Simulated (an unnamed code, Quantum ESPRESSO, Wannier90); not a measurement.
# Ballistic channels from Wannier functions: straight Zn chain, spacing 2.42 Å, part 2 of 6

How many channels does the wire offer, and does a small Wannier basis get them right? The wire: straight Zn chain, spacing 2.42 Å.

Quantum ESPRESSO 7.5 and Wannier90 3.1.0; plane-wave DFT, PBEsol, GBRV ultrasoft pseudopotentials; cross-check by the unnamed code with PAW datasets.

So far. Step 2 (Self-consistent run): The run needed 10 iterations to bring the estimated error under 1e-07 Ry.

### Step 6. Wannier functions and transport, with num_wann = 4

Level of this step: maximally localised Wannier functions and ballistic conductance; plane-wave DFT, PBEsol, GBRV ultrasoft pseudopotentials (Wannier90).

wan_try.win

```
num_wann = 4
num_bands = 39
num_iter = 200
num_print_cycles = 20
conv_tol = 1e-8
conv_window = 5
guiding_centres = true
dis_num_iter = 1500
dis_conv_tol = 1e-8
dis_win_min = -11.9511
dis_win_max = 8.0489
dis_froz_max = 0.5489
search_shells = 120
fermi_energy = -0.9511

transport = true
transport_mode = bulk
one_dim_axis = z
dist_cutoff = 16.83
dist_cutoff_mode = one_dim
tran_win_min = -4.0
tran_win_max = 2.0
tran_energy_step = 0.02

bands_plot = true
bands_num_points = 96
begin kpoint_path
G 0.0 0.0 0.0 Z 0.0 0.0 0.5
end kpoint_path

begin projections
Zn:s;p
end projections

begin unit_cell_cart
ang
  8.0000000000 0.0000000000 0.0000000000
  0.0000000000 8.0000000000 0.0000000000
  0.0000000000 0.0000000000 2.4180000000
end unit_cell_cart

begin atoms_frac
  Zn 0.0000000000 0.0000000000 0.0000000000
end atoms_frac

mp_grid = 1 1 14
begin kpoints
  0.0 0.0 0.0000000000
  0.0 0.0 0.0714285714
  0.0 0.0 0.1428571429
  0.0 0.0 0.2142857143
  0.0 0.0 0.2857142857
  0.0 0.0 0.3571428571
  0.0 0.0 0.4285714286
  0.0 0.0 0.5000000000
  0.0 0.0 0.5714285714
  0.0 0.0 0.6428571429
  0.0 0.0 0.7142857143
  0.0 0.0 0.7857142857
  0.0 0.0 0.8571428571
  0.0 0.0 0.9285714286
end kpoints
```

On the command line:

```sh
$ OMP_NUM_THREADS=1 wannier90.x wan_try > wan_try.run.log
```

Output:

```text
+---------------------------------------------------+
             |                                                   |
             |                   WANNIER90                       |
             |                                                   |
             +---------------------------------------------------+
             |                                                   |
             |        Welcome to the Maximally-Localized         |
             |        Generalized Wannier Functions code         |
[...]
|  Wannier90 Developer Group:                       |
             |    Giovanni Pizzi    (EPFL)                       |
             |    Valerio Vitale    (Cambridge)                  |
             |    David Vanderbilt  (Rutgers University)         |
             |    Nicola Marzari    (EPFL)                       |
             |    Ivo Souza         (Universidad del Pais Vasco) |
             |    Arash A. Mostofi  (Imperial College London)    |
             |    Jonathan R. Yates (University of Oxford)       |
[...]
|  For the full list of Wannier90 3.x authors,      |
             |  please check the code documentation and the      |
             |  README on the GitHub page of the code            |
[...]
|  Please cite                                      |
[...]
|  [ref] "Wannier90 as a community code:            |
             |        new features and applications",            |
             |        G. Pizzi et al., J. Phys. Cond. Matt. 32,  |
             |        165902 (2020).                             |
[...]
|  in any publications arising from the use of      |
             |  this code. For the method please cite            |
[...]
|  [ref] "Maximally Localized Generalised Wannier   |
             |         Functions for Composite Energy Bands"     |
             |         N. Marzari and D. Vanderbilt              |
             |         Phys. Rev. B 56 12847 (1997)              |
[...]
|  [ref] "Maximally Localized Wannier Functions     |
             |         for Entangled Energy Bands"               |
             |         I. Souza, N. Marzari and D. Vanderbilt    |
             |         Phys. Rev. B 65 035109 (2001)             |
[...]
| Copyright (c) 1996-2020                           |
             |        The Wannier90 Developer Group and          |
             |        individual contributors                    |
[...]
|      Release: 3.1.0        5th March    2020      |
[...]
| This program is free software; you can            |
[...]
|                          1               2                                 |
 |                          5               4                                 |
[...]
| Completeness relation is fully satisfied [Eq. (B1), PRB 56, 12847 (1997)]  |
[...]
|                  b_k Vectors (Ang^-1) and Weights (Ang^2)                  |
 |                  ----------------------------------------                  |
 |            No.         b_k(x)      b_k(y)      b_k(z)        w_b           |
 |            ---        --------------------------------     --------        |
 |             1         0.000000    0.000000    0.185608    14.513726        |
 |             2         0.000000    0.000000   -0.185608    14.513726        |
 |             3         0.785398    0.000000    0.000000     0.810569        |
 |             4         0.000000    0.785398    0.000000     0.810569        |
 |             5         0.000000   -0.785398    0.000000     0.810569        |
 |             6        -0.785398    0.000000    0.000000     0.810569        |
[...]
|                           b_k Directions (Ang^-1)                          |
 |                           -----------------------                          |
 |            No.           x           y           z                         |
 |            ---        --------------------------------                     |
 |             1         0.000000    0.000000    0.185608                     |
 |             2         0.785398    0.000000    0.000000                     |
 |             3         0.000000    0.785398    0.000000                     |
[...]
 *============================================================================*

 Starting a new Wannier90 calculation ...

 Reading overlaps from wan_try.mmn

 Reading projections from wan_try.amn

 *------------------------------- DISENTANGLE --------------------------------*
 +----------------------------------------------------------------------------+
 |                              Energy  Windows                               |
 |                              ---------------                               |
 |                   Outer:  -11.95110  to    8.04890  (eV)                   |
 |                   Inner:  -11.95110  to    0.54890  (eV)                   |
 +----------------------------------------------------------------------------+
 ERROR AT K-POINT    1 THERE ARE  8 BANDS INSIDE THE INNER WINDOW AND ONLY 4 TARGET BANDS
BANDS: (eV)  -9.64124   -8.77986   -8.77858   -8.26286   -8.26286   -6.53850   -0.94287   -0.94287    1.04012    2.35183
   3.92283    3.92283    3.94591    4.38303    7.09654    7.09654    7.87616    7.99264
 Exiting.......
 dis_windows: More states in the frozen window than target WFs
[the rest left out]
[key lines of the parts left out:]
|  Fermi energy (eV)                         :            -0.951             |
```

The input was rejected at the start.

The fault put into the input: more states in the frozen window than Wannier functions (num_wann = 4).

The frozen window can't hold more states than there are functions: narrow it or add projections.

(Part 2 of 6 ends here.)

[Logs are printed without paths, hosts, clocks, repeated set-up lines and the standing remarks that a program may print on its own settings, such as how far it seeks lower states.]

[Hosts, paths, dates, database ids (printed as entryN), source tags and the programs' standing remarks are cut or masked in the printed files.]

[Maps of the electrostatic potential energy from the unnamed code leave out the sawtooth potential of an applied field or a dipole correction, so their vacuum need not be flat; planar profiles and work functions include it.]
